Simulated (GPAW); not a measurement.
Two runs on InSe (GaSe-type monolayer).

The cell holds 4 atoms: 2 In and 2 Se. Cell: a = 4.068 Å, b = 4.068 Å, c = 16.000 Å, α = 90.0°, β = 90.0°, γ = 120.0°. Vacuum lies along c.

```
In Se
1.0
     4.06792    0.00000    0.00000
    -2.03396    3.52293    0.00000
     0.00000    0.00000   16.00000
In Se
2 2
Cartesian
  0.0000 2.3486 9.4086
  0.0000 2.3486 6.5914
  2.0340 1.1743 10.6886
  2.0340 1.1743 5.3114
```

The structure was relaxed with PBE. The runs that relaxed it are not among those shown.

The first (GPAW, one-shot HSE06 on PBE, PAW, 9×9×1 mesh, static) moved the gap on the mesh from 1.46 eV to 2.11 eV.

What gap does the second give (GPAW, one-shot Hartree-Fock on PBE, PAW, 9×9×1 mesh, static)?

6.65 eV, that is +4.53 eV from the first. Without screening, exchange opens the gap far too much.

Wall times in the study that this comes from, which may hold more runs than are used here (GPAW, InSe, 4 atoms, k-mesh 9×9×1, cutoff 450 eV), all on 16 MPI ranks of Arm Neoverse V2, shared host:

| run | level | wall time |
| --- | --- | --- |
| SCF | PBE | 4.8 s |
| hybrid levels | HSE06 on PBE | 3.2 s |
| hybrid levels | Hartree-Fock on PBE | 3.4 s |

Each time is that of one step. Some steps read the files of earlier runs, which need not all be listed here.

[Paths, hosts, dates, memory and timing lines, banners, echoed tables and standing remarks are left out of the program output.]

[Logs are printed without paths, hosts, clocks, repeated set-up lines and the standing remarks that a program may print on its own settings, such as how far it seeks lower states.]

[Runs of the session that timed out or met a known fault of the program may be left out.]

[Hosts, paths, dates, database ids (printed as entryN), source tags and the programs' standing remarks are cut or masked in the printed files.]
